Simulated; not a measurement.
# LiZnI3 (model cell, started as cubic perovskite with Zn in the octahedra): a soft mode frozen in, part 2 of 3

Which phase does LiZnI3 (model cell, started as cubic perovskite with Zn in the octahedra) fall into along its unstable mode, and how much energy does it gain?

DFT PBEsol, scalar-relativistic, plane waves, PAW; PAW set soft_1.

So far, highest frequency on the path or at a solved wavevector (cm⁻¹): step 2 (response at finite wavevector) 144. Also lowest frequency on the path (cm⁻¹): step 2 -171.

The structure was built from a prototype and need not be the compound's stable phase.

## (6) Relaxation from the frozen mode

Starting from the lowest point found, all atoms and the cell are let go, so that strain and other modes of the same symmetry can join in.

File input.yaml:

```yaml
crystal:
  lattice:
    - [5.5671905569, 0.0, 0.0]
    - [0.0, 5.5671905569, 0.0]
    - [0.0, 0.0, 5.5671905569]
  atoms:
    - { symbol: Li, position: [0.0, -0.0762079301, -0.0762079301] }
    - { symbol: Zn, position: [0.5, 0.4992281312, 0.4992281312] }
    - { symbol: I, position: [0.5, 0.502347575, -0.0001299221] }
    - { symbol: I, position: [0.5, -0.0001299221, 0.502347575] }
    - { symbol: I, position: [0.0, 0.502347575, 0.502347575] }
kpoints:
  mp_grid: { grid: [6, 6, 6] }
hamiltonian:
  xc: pbesol
  pseudopotentials: { kind: paw, paw: { folder: soft_1 }, xc_functional: pbe }
scf:
  occupations: { method: methfessel_paxton, width: 0.2 }
output:
  forces: true
  stress: true
  eigenvalues: true
relax:
  adjacent_minimum: "off"
  f_tol: 0.002
  max_steps: 120
  cell: { stress_tol: 0.03 }
```

Started as:

```bash
> dft run input.yaml --threads 4 --pin off --max-ram 16384MiB --backend cpu --events-out ev --progress --plain --runs-dir out
```

Numbers of over 12 decimals in the logs are rounded to 6 here.

Output:

```text
[...]
Crystal: 5 atoms, lattice volume = 172.547 Å³
Basis set: ecut = 420 eV, 3407 PW (Γ), exchange–correlation on 80×80×80 points (8 copies of the dense FFT grid, shifted against one another)
Bands: 40, of which v1, the nominal top of the filled ones, is band 33 counted from 1 (32 counted from 0)
Symmetry: 4 space group operations
[...]
k-points: 52 of 216 (time reversal used)
[...]
SCF iter   1: F=—  HF=-25784.464905 eV  |F-HF|=—  |Δ(HF+E_count)|=         —  Δρ=5.37e-2  dr2=3.34e0  ethr=3.10e-3  ⟨swp⟩=8.5  Hψ=10044  notcnv=0
[...]
SCF iter  10: F=-25783.446264 eV  HF=-25783.446264 eV  |F-HF|=1.15e-8  |Δ(HF+E_count)|=   1.16e-8  S|Δr|=    0.00e0  Δρ=2.27e-6  dr2=6.69e-9  ethr=1.52e-10  ⟨swp⟩=6.0  Hψ=8170  notcnv=0
SCF 1 converged in 10 iterations: F = -25783.446264 eV  dr2 = 6.69e-9
[...]
relax step   1: F+E_penalty+E_count = -25783.44626440 eV  Δ(F+E_penalty+E_count) = +0.000e0 eV  max|allowed force component| = 2.710e-1 eV/Å  Δτ_max = 0.0000 Å  P = +0.064 GPa  Ω = 172.547 Å³  (10 SCF iters, dr2 threshold 1.00e-7 eV, accepted)
Crystal: 5 atoms, lattice volume = 174.339 Å³
[...]
SCF iter   7: F=-25783.564061 eV  HF=-25783.564061 eV  |F-HF|=4.85e-7  |Δ(HF+E_count)|=   3.50e-6  S|Δr|=    0.00e0  Δρ=6.43e-6  dr2=1.25e-7  ethr=7.58e-10  ⟨swp⟩=9.7  Hψ=9932  notcnv=0
SCF 2 converged in 7 iterations: F = -25783.564061 eV  dr2 = 1.25e-7
relax step   2: F+E_penalty+E_count = -25783.56406139 eV  Δ(F+E_penalty+E_count) = -1.178e-1 eV  max|allowed force component| = 3.150e-1 eV/Å  Δτ_max = 0.1949 Å  P = -0.089 GPa  Ω = 174.339 Å³  energy of the carried Pulay correction = -2.991e-4 eV  (7 SCF iters, dr2 threshold 5.00e-7 eV, accepted)
Crystal: 5 atoms, lattice volume = 175.605 Å³
Basis set: ecut = 420 eV, 3419 PW (Γ), exchange–correlation on 80×80×80 points (8 copies of the dense FFT grid, shifted against one another)
[...]
SCF iter   7: F=-25783.676892 eV  HF=-25783.676891 eV  |F-HF|=6.14e-7  |Δ(HF+E_count)|=   2.40e-6  S|Δr|=    0.00e0  Δρ=7.77e-6  dr2=1.61e-7  ethr=7.58e-10  ⟨swp⟩=9.8  Hψ=10141  notcnv=0
SCF 3 converged in 7 iterations: F = -25783.676892 eV  dr2 = 1.61e-7
relax step   3: F+E_penalty+E_count = -25783.67689168 eV  Δ(F+E_penalty+E_count) = -1.128e-1 eV  max|allowed force component| = 2.575e-1 eV/Å  Δτ_max = 0.1971 Å  P = -0.088 GPa  Ω = 175.605 Å³  energy of the carried Pulay correction = -5.074e-4 eV  (7 SCF iters, dr2 threshold 5.00e-7 eV, accepted)
[... from here on, the SCF cycles and remarks between the steps are left out ...]
relax step   4: F+E_penalty+E_count = -25783.76016631 eV  Δ(F+E_penalty+E_count) = -8.327e-2 eV  max|allowed force component| = 1.369e-1 eV/Å  Δτ_max = 0.1949 Å  P = +0.247 GPa  Ω = 175.748 Å³  energy of the carried Pulay correction = -5.308e-4 eV  (7 SCF iters, dr2 threshold 5.00e-7 eV, accepted)
relax step   5: F+E_penalty+E_count = -25783.81758998 eV  Δ(F+E_penalty+E_count) = -5.742e-2 eV  max|allowed force component| = 2.231e-1 eV/Å  Δτ_max = 0.1950 Å  P = +0.303 GPa  Ω = 178.884 Å³  energy of the carried Pulay correction = -1.035e-3 eV  (7 SCF iters, dr2 threshold 5.00e-7 eV, accepted)
relax step   6: F+E_penalty+E_count = -25783.85077840 eV  Δ(F+E_penalty+E_count) = -3.319e-2 eV  max|allowed force component| = 5.107e-1 eV/Å  Δτ_max = 0.1951 Å  P = +0.248 GPa  Ω = 181.780 Å³  energy of the carried Pulay correction = -1.489e-3 eV  (8 SCF iters, dr2 threshold 5.00e-7 eV, accepted)
relax step   7: F+E_penalty+E_count = -25784.00600488 eV  Δ(F+E_penalty+E_count) = -1.552e-1 eV  max|allowed force component| = 2.367e-1 eV/Å  Δτ_max = 0.1933 Å  P = +0.351 GPa  Ω = 185.412 Å³  energy of the carried Pulay correction = -2.040e-3 eV  (8 SCF iters, dr2 threshold 5.00e-7 eV, accepted)
relax step   8: F+E_penalty+E_count = -25784.12948174 eV  Δ(F+E_penalty+E_count) = -1.235e-1 eV  max|allowed force component| = 8.732e-2 eV/Å  Δτ_max = 0.1987 Å  P = +0.414 GPa  Ω = 189.116 Å³  energy of the carried Pulay correction = -2.585e-3 eV  (7 SCF iters, dr2 threshold 5.00e-7 eV, accepted)
relax step   9: F+E_penalty+E_count = -25784.18313940 eV  Δ(F+E_penalty+E_count) = -5.366e-2 eV  max|allowed force component| = 3.726e-1 eV/Å  Δτ_max = 0.1904 Å  P = -0.205 GPa  Ω = 196.380 Å³  energy of the carried Pulay correction = -3.602e-3 eV  (7 SCF iters, dr2 threshold 5.00e-7 eV, accepted)
relax step  10: F+E_penalty+E_count = -25784.27690681 eV  Δ(F+E_penalty+E_count) = -9.377e-2 eV  max|allowed force component| = 6.422e-1 eV/Å  Δτ_max = 0.1744 Å  P = +0.085 GPa  Ω = 197.272 Å³  energy of the carried Pulay correction = -3.723e-3 eV  (8 SCF iters, dr2 threshold 5.00e-7 eV, accepted)
relax step  11: F+E_penalty+E_count = -25784.34482356 eV  Δ(F+E_penalty+E_count) = -6.792e-2 eV  max|allowed force component| = 4.139e-1 eV/Å  Δτ_max = 0.1940 Å  P = -0.996 GPa  Ω = 196.484 Å³  energy of the carried Pulay correction = -3.616e-3 eV  (8 SCF iters, dr2 threshold 5.00e-7 eV, accepted)
relax step  12: F+E_penalty+E_count = -25784.44004047 eV  Δ(F+E_penalty+E_count) = -9.522e-2 eV  max|allowed force component| = 9.533e-2 eV/Å  Δτ_max = 0.1397 Å  P = -0.807 GPa  Ω = 196.388 Å³  energy of the carried Pulay correction = -3.603e-3 eV  (7 SCF iters, dr2 threshold 5.00e-7 eV, accepted)
relax step  13: F+E_penalty+E_count = -25784.47978775 eV  Δ(F+E_penalty+E_count) = -3.975e-2 eV  max|allowed force component| = 6.141e-2 eV/Å  Δτ_max = 0.0515 Å  P = -0.419 GPa  Ω = 192.683 Å³  energy of the carried Pulay correction = -3.092e-3 eV  (7 SCF iters, dr2 threshold 5.00e-7 eV, accepted)
relax step  14: F+E_penalty+E_count = -25784.48542684 eV  Δ(F+E_penalty+E_count) = -5.639e-3 eV  max|allowed force component| = 1.412e-1 eV/Å  Δτ_max = 0.0467 Å  P = +0.110 GPa  Ω = 185.577 Å³  energy of the carried Pulay correction = -2.065e-3 eV  (7 SCF iters, dr2 threshold 5.00e-7 eV, accepted)
relax step  15: F+E_penalty+E_count = -25784.49153658 eV  Δ(F+E_penalty+E_count) = -6.110e-3 eV  max|allowed force component| = 2.496e-2 eV/Å  Δτ_max = 0.0329 Å  P = +0.121 GPa  Ω = 187.141 Å³  energy of the carried Pulay correction = -2.297e-3 eV  (6 SCF iters, dr2 threshold 5.00e-7 eV, accepted)
relax step  16: F+E_penalty+E_count = -25784.49181694 eV  Δ(F+E_penalty+E_count) = -2.804e-4 eV  max|allowed force component| = 5.304e-3 eV/Å  Δτ_max = 0.0037 Å  P = -0.029 GPa  Ω = 188.059 Å³  energy of the carried Pulay correction = -2.431e-3 eV  (6 SCF iters, dr2 threshold 7.19e-8 eV, accepted)
relax step  17: F+E_penalty+E_count = -25784.49188737 eV  Δ(F+E_penalty+E_count) = -7.044e-5 eV  max|allowed force component| = 5.822e-4 eV/Å  Δτ_max = 0.0013 Å  P = +0.001 GPa  Ω = 187.819 Å³  energy of the carried Pulay correction = -2.396e-3 eV  (6 SCF iters, dr2 threshold 4.62e-9 eV, accepted)
relax step  18: F+E_penalty+E_count = -25784.59168365 eV  Δ(F+E_penalty+E_count) = -9.980e-2 eV  max|allowed force component| = 4.994e-3 eV/Å  Δτ_max = 0.0000 Å  P = +0.788 GPa  Ω = 187.819 Å³  stress off target by 2.09e0 GPa  SCF on the basis re-selected at this cell (its energy is not comparable with the rows above)  (10 SCF iters)
relax step  19: F+E_penalty+E_count = -25784.67597508 eV  Δ(F+E_penalty+E_count) = -8.429e-2 eV  max|allowed force component| = 4.657e-2 eV/Å  Δτ_max = 0.0426 Å  P = +0.740 GPa  Ω = 190.525 Å³  energy of the carried Pulay correction = -3.736e-4 eV  (6 SCF iters, dr2 threshold 5.00e-7 eV, accepted)
relax step  20: F+E_penalty+E_count = -25784.74943750 eV  Δ(F+E_penalty+E_count) = -7.346e-2 eV  max|allowed force component| = 6.510e-2 eV/Å  Δτ_max = 0.0315 Å  P = +0.472 GPa  Ω = 194.354 Å³  energy of the carried Pulay correction = -8.983e-4 eV  (6 SCF iters, dr2 threshold 5.00e-7 eV, accepted)
relax step  21: F+E_penalty+E_count = -25784.80908467 eV  Δ(F+E_penalty+E_count) = -5.965e-2 eV  max|allowed force component| = 1.452e-2 eV/Å  Δτ_max = 0.0393 Å  P = +0.350 GPa  Ω = 196.936 Å³  energy of the carried Pulay correction = -1.226e-3 eV  (6 SCF iters, dr2 threshold 5.00e-7 eV, accepted)
relax step  22: F+E_penalty+E_count = -25784.84470803 eV  Δ(F+E_penalty+E_count) = -3.562e-2 eV  max|allowed force component| = 4.110e-2 eV/Å  Δτ_max = 0.0117 Å  P = +0.222 GPa  Ω = 199.558 Å³  energy of the carried Pulay correction = -1.556e-3 eV  (6 SCF iters, dr2 threshold 5.00e-7 eV, accepted)
relax step  23: F+E_penalty+E_count = -25784.85672861 eV  Δ(F+E_penalty+E_count) = -1.202e-2 eV  max|allowed force component| = 6.697e-2 eV/Å  Δτ_max = 0.0342 Å  P = -0.035 GPa  Ω = 202.534 Å³  energy of the carried Pulay correction = -1.919e-3 eV  (6 SCF iters, dr2 threshold 5.00e-7 eV, accepted)
relax step  24: F+E_penalty+E_count = -25784.85785767 eV  Δ(F+E_penalty+E_count) = -1.129e-3 eV  max|allowed force component| = 7.317e-3 eV/Å  Δτ_max = 0.0049 Å  P = +0.004 GPa  Ω = 202.126 Å³  energy of the carried Pulay correction = -1.871e-3 eV  (6 SCF iters, dr2 threshold 2.80e-7 eV, accepted)
relax step  25: F+E_penalty+E_count = -25784.85789270 eV  Δ(F+E_penalty+E_count) = -3.503e-5 eV  max|allowed force component| = 4.038e-3 eV/Å  Δτ_max = 0.0008 Å  P = -0.002 GPa  Ω = 202.108 Å³  energy of the carried Pulay correction = -1.868e-3 eV  (6 SCF iters, dr2 threshold 3.35e-9 eV, accepted)
relax step  26: F+E_penalty+E_count = -25784.85787623 eV  Δ(F+E_penalty+E_count) = +1.647e-5 eV  max|allowed force component| = 4.661e-3 eV/Å  Δτ_max = 0.0012 Å  P = -0.004 GPa  Ω = 202.210 Å³  energy of the carried Pulay correction = -1.881e-3 eV  (6 SCF iters, dr2 threshold 1.02e-9 eV, rejected (line search))
relax step  27: F+E_penalty+E_count = -25784.85789259 eV  Δ(F+E_penalty+E_count) = +1.022e-7 eV  max|allowed force component| = 7.174e-5 eV/Å  Δτ_max = 0.0005 Å  P = +0.000 GPa  Ω = 202.129 Å³  energy of the carried Pulay correction = -1.870e-3 eV  (7 SCF iters, accepted)
relax step  28: F+E_penalty+E_count = -25784.87732370 eV  Δ(F+E_penalty+E_count) = -1.943e-2 eV  max|allowed force component| = 1.316e-3 eV/Å  Δτ_max = 0.0000 Å  P = +0.178 GPa  Ω = 202.129 Å³  stress off target by 5.00e-1 GPa  SCF on the basis re-selected at this cell (its energy is not comparable with the rows above)  (10 SCF iters)
relax step  29: F+E_penalty+E_count = -25784.88542650 eV  Δ(F+E_penalty+E_count) = -8.103e-3 eV  max|allowed force component| = 9.279e-3 eV/Å  Δτ_max = 0.0084 Å  P = +0.099 GPa  Ω = 203.930 Å³  energy of the carried Pulay correction = -2.532e-4 eV  (5 SCF iters, dr2 threshold 5.00e-7 eV, accepted)
relax step  30: F+E_penalty+E_count = -25784.89117808 eV  Δ(F+E_penalty+E_count) = -5.752e-3 eV  max|allowed force component| = 9.813e-3 eV/Å  Δτ_max = 0.0145 Å  P = +0.028 GPa  Ω = 207.019 Å³  energy of the carried Pulay correction = -6.743e-4 eV  (6 SCF iters, dr2 threshold 2.34e-7 eV, accepted)
relax step  31: F+E_penalty+E_count = -25784.89168795 eV  Δ(F+E_penalty+E_count) = -5.099e-4 eV  max|allowed force component| = 8.392e-3 eV/Å  Δτ_max = 0.0080 Å  P = +0.007 GPa  Ω = 207.812 Å³  energy of the carried Pulay correction = -7.828e-4 eV  (6 SCF iters, dr2 threshold 1.84e-8 eV, accepted)
relax step  32: F+E_penalty+E_count = -25784.89173311 eV  Δ(F+E_penalty+E_count) = -4.515e-5 eV  max|allowed force component| = 3.265e-3 eV/Å  Δτ_max = 0.0041 Å  P = +0.002 GPa  Ω = 208.172 Å³  energy of the carried Pulay correction = -8.304e-4 eV  (6 SCF iters, dr2 threshold 4.40e-9 eV, accepted)
relax step  33: F+E_penalty+E_count = -25784.89176171 eV  Δ(F+E_penalty+E_count) = -2.860e-5 eV  max|allowed force component| = 7.412e-3 eV/Å  Δτ_max = 0.0084 Å  P = +0.005 GPa  Ω = 208.188 Å³  energy of the carried Pulay correction = -8.328e-4 eV  (8 SCF iters, dr2 threshold 6.66e-10 eV, accepted)
relax step  34: F+E_penalty+E_count = -25784.89176105 eV  Δ(F+E_penalty+E_count) = +6.542e-7 eV  max|allowed force component| = 1.258e-3 eV/Å  Δτ_max = 0.0007 Å  P = -0.002 GPa  Ω = 208.270 Å³  energy of the carried Pulay correction = -8.435e-4 eV  (6 SCF iters, dr2 threshold 3.43e-9 eV, accepted)
Basis set: ecut = 420 eV, 4077 PW (Γ), exchange–correlation on 60×100×100 points (8 copies of the dense FFT grid, shifted against one another)
[...]
SCF iter   9: F=-25784.892431 eV  HF=-25784.892431 eV  |F-HF|=3.64e-12  |Δ(HF+E_count)|=  7.28e-11  S|Δr|=    0.00e0  Δρ=4.89e-8  dr2=4.36e-12  ethr=1.00e-12  ⟨swp⟩=9.9  Hψ=11240  notcnv=0
SCF 35 converged in 9 iterations: F = -25784.892431 eV  dr2 = 4.36e-12
relax step  35: F+E_penalty+E_count = -25784.89243092 eV  Δ(F+E_penalty+E_count) = -6.699e-4 eV  max|allowed force component| = 1.215e-3 eV/Å  Δτ_max = 0.0000 Å  P = -0.005 GPa  Ω = 208.270 Å³  stress off target by 7.03e-3 GPa  SCF on the basis re-selected at this cell (its energy is not comparable with the rows above)  (9 SCF iters)
[...]
SCF converged after 9 iterations
[...]
Free energy (F): -25784.892431 eV
[...]
Internal energy: -25784.892431 eV  (E = F + TS)
E sigma→0 (E₀):  -25784.892431 eV
Fermi energy:    3.191192 eV
[...]
--- Forces (eV/Å), atoms counted from 1 ---
  atom   1  Li     0.00000000    -0.00006138    -0.00006138
  atom   2  Zn     0.00000000    -0.00018116    -0.00018116
  atom   3  I      0.00000000    -0.00024734     0.00121439
  atom   4  I      0.00000000     0.00121439    -0.00024734
  atom   5  I      0.00000000    -0.00072513    -0.00072513
  max |Σ_I F_I| component: 6.24e-7 eV/Å
--- Stress (GPa, compression-positive) ---
       -0.003124       0.000000       0.000000
        0.000000      -0.005219      -0.001808
        0.000000      -0.001808      -0.005219
  P = ⅓ Tr σ = -0.0045 GPa (-0.045 kbar)
--- Band table (eV; the first three rows and the last of 52) ---
  k-point 0: bands = [... 29 lower, 1.6976, 1.8146, 1.8994, 2.0087, 4.3191, 6.3716, 6.4409, 7.7282, ... 3 higher]
  k-point 1: bands = [... 29 lower, 1.5659, 1.7736, 1.8428, 1.9992, 4.6241, 6.5183, 6.6081, 7.7971, ... 3 higher]
  k-point 2: bands = [... 29 lower, 1.2140, 1.6782, 1.8241, 1.9873, 5.0940, 6.8981, 6.9983, 7.9262, ... 3 higher]
  k-point 51: bands = [... 29 lower, 1.0080, 1.3210, 1.3654, 2.0124, 4.6235, 6.0121, 7.0613, 7.1555, ... 3 higher]
--- Relaxed structure (32 steps of the walk, 31 accepted, 3 SCFs on fresh bases) ---
  F+E_penalty+E_count = -25784.89243092 eV   max|allowed force component| = 1.215e-3 eV/Å   (the final SCF, on the basis selected at the relaxed cell)
  cell:  # Å, volume = 208.2696 Å³
    - [4.174358, 0, 0]
    - [0, 7.229183, 1.538991]
    - [0, 1.538991, 7.229183]
  atoms:
    - { symbol: Li, position: [0, -0.177915, -0.177915] }
    - { symbol: Zn, position: [0.5, 0.429845, 0.429845] }
    - { symbol: I, position: [0.5, 0.568151, 0.048073] }
    - { symbol: I, position: [0.5, 0.048073, 0.568151] }
    - { symbol: I, position: [0, 0.559431, 0.559431] }
```

Run time: 6.2 min. Hardware: 4 threads of Arm Neoverse V1, shared host; peak memory 0.72 GiB; 24 min of CPU time.

Step by step (22 of 35):

```tsv
step	energy less that of the first step (eV)	largest force component (eV/Å)	pressure (GPa)	volume (Å³)
1	0.0000	0.2710	0.06	172.55
3	-0.2306	0.2575	-0.09	175.60
4	-0.3139	0.1369	0.25	175.75
6	-0.4045	0.5107	0.25	181.78
7	-0.5597	0.2367	0.35	185.41
9	-0.7369	0.3726	-0.20	196.38
11	-0.8986	0.4139	-1.00	196.48
12	-0.9938	0.0953	-0.81	196.39
14	-1.0392	0.1412	0.11	185.58
16	-1.0456	0.0053	-0.03	188.06
17	-1.0456	0.0006	0.00	187.82
19	-1.2297	0.0466	0.74	190.53
20	-1.3032	0.0651	0.47	194.35
22	-1.3984	0.0411	0.22	199.56
24	-1.4116	0.0073	0.00	202.13
25	-1.4116	0.0040	0.00	202.11
27	-1.4116	0.0001	0.00	202.13
29	-1.4392	0.0093	0.10	203.93
30	-1.4449	0.0098	0.03	207.02
32	-1.4455	0.0033	0.00	208.17
33	-1.4455	0.0074	0.00	208.19
35*	-1.4462	0.0012	0.00	208.27
```

Relaxation steps marked * repeat the geometry before them on a plane-wave basis chosen anew for their cell, so energy and pressure can jump there. Other such steps can lie between the rows shown. Relaxation step 26 was tried and not accepted.

Forces are held to the 4 operations that the run works with; a distortion that breaks them can't arise in this run.

```tsv
cell as run	before	after	change
a (Å)	5.567	4.174	-25.0 %
b (Å)	5.567	7.391	+32.8 %
c (Å)	5.567	7.391	+32.8 %
α (°)	90.00	65.96	-26.7 %
volume (Å³/atom)	34.51	41.65	+20.7 %
```

The atoms that moved most (Å, as changes of fractional coordinates times the final cell):

```tsv
atom	dx	dy	dz	length
Li1	0.000	-0.892	-0.892	1.261
Zn2	0.000	-0.608	-0.608	0.860
I3	0.000	0.550	0.450	0.710
I4	0.000	0.450	0.550	0.710
I5	0.000	0.501	0.501	0.708
```

The relaxed structure:

```xyz
5
Lattice="4.1744 0.0000 0.0000 0.0000 7.2292 1.5390 0.0000 1.5390 7.2292" Properties=species:S:1:pos:R:3 pbc="T T T"
Li    0.0000   -1.5600   -1.5600
Zn    2.0872    3.7690    3.7690
I     2.0872    4.1813    1.2219
I     2.0872    1.2219    4.1813
I     0.0000    4.9052    4.9052
```

This step gave:

| Item | Value |
| --- | --- |
| pressure | -0.004521 GPa |
| gap on the k-mesh | 2.307 eV |
| volume per atom | 41.65 Å³ |

The distorted start has space group Amm2; the relaxation ends in Amm2.

## (7) The new phase in its own primitive cell

The relaxed structure is symmetrised, reduced to its primitive cell and relaxed tightly, as its phonons need.

input.yaml, the sections that differ from step 6:

```yaml
crystal:
  lattice:
    - [4.1743582377, 0.0, 0.0]
    - [0.0, 4.0235734213, 6.2000349975]
    - [0.0, -4.0235734213, 6.2000349975]
  atoms:
    - { symbol: Li, position: [0.0, 0.8220845328, 0.8220845328] }
    - { symbol: Zn, position: [0.5, 0.4298451632, 0.4298451632] }
    - { symbol: I, position: [0.5, 0.5681511441, 0.048073362] }
    - { symbol: I, position: [0.5, 0.048073362, 0.5681511441] }
    - { symbol: I, position: [0.0, 0.559431227, 0.559431227] }
kpoints:
  mp_grid: { grid: [6, 4, 4] }
scf:
  occupations: { method: fixed }
relax:
  adjacent_minimum: "off"
  f_tol: 0.001
  max_steps: 60
  cell: { stress_tol: 0.01 }
# hamiltonian, output: as in step 6
```

Output:

```text
[...]
Crystal: 5 atoms, lattice volume = 208.270 Å³
Basis set: ecut = 420 eV, 4077 PW (Γ), exchange–correlation on 60×100×100 points (8 copies of the dense FFT grid, shifted against one another)
Bands: 40, of which v1, the nominal top of the filled ones, is band 33 counted from 1 (32 counted from 0)
Symmetry: 4 space group operations
[...]
k-points: 28 of 96 (time reversal used)
[...]
cell:  # Å, volume = 208.2307 Å³
    - [4.174191, 0.0, 0.0]
    - [0.0, 4.023786, 6.198799]
    - [0.0, -4.023786, 6.198799]
  atoms:
    - { symbol: Li, position: [0.0, 0.822097, 0.822097] }
    - { symbol: Zn, position: [0.500000, 0.429843, 0.429843] }
    - { symbol: I, position: [0.500000, 0.568116, 0.048097] }
    - { symbol: I, position: [0.500000, 0.048097, 0.568116] }
    - { symbol: I, position: [0.0, 0.559433, 0.559433] }
[key lines of the parts left out:]
SCF converged after 6 iterations
Free energy (F): -25784.892112 eV
Fermi energy:    2.013720 eV
P = ⅓ Tr σ = -0.0001 GPa (-0.001 kbar)
```

Run time: 25 s. Hardware: 4 threads; peak memory 0.61 GiB; 96 s of CPU time.

Little changed from the start: no atom moved by 0.005 Å and no cell edge by 0.1 %.

Numbers from this step:

```yaml
pressure: -1.35e-4 GPa
gap_on_the_k_mesh: 2.308 eV
direct_gap_on_mesh: 2.311 eV
```

The largest force component left is 0.35 meV/Å and the pressure is 0.000 GPa, within the tolerances set. The cell now holds 41.65 Å³/atom.

(Part 2 of 3 ends here.)

[Logs are printed without paths, hosts, clocks, repeated set-up lines and the standing remarks that a program may print on its own settings, such as how far it seeks lower states.]

[Hosts, paths, dates, database ids (printed as entryN), source tags and the programs' standing remarks are cut or masked in the printed files.]
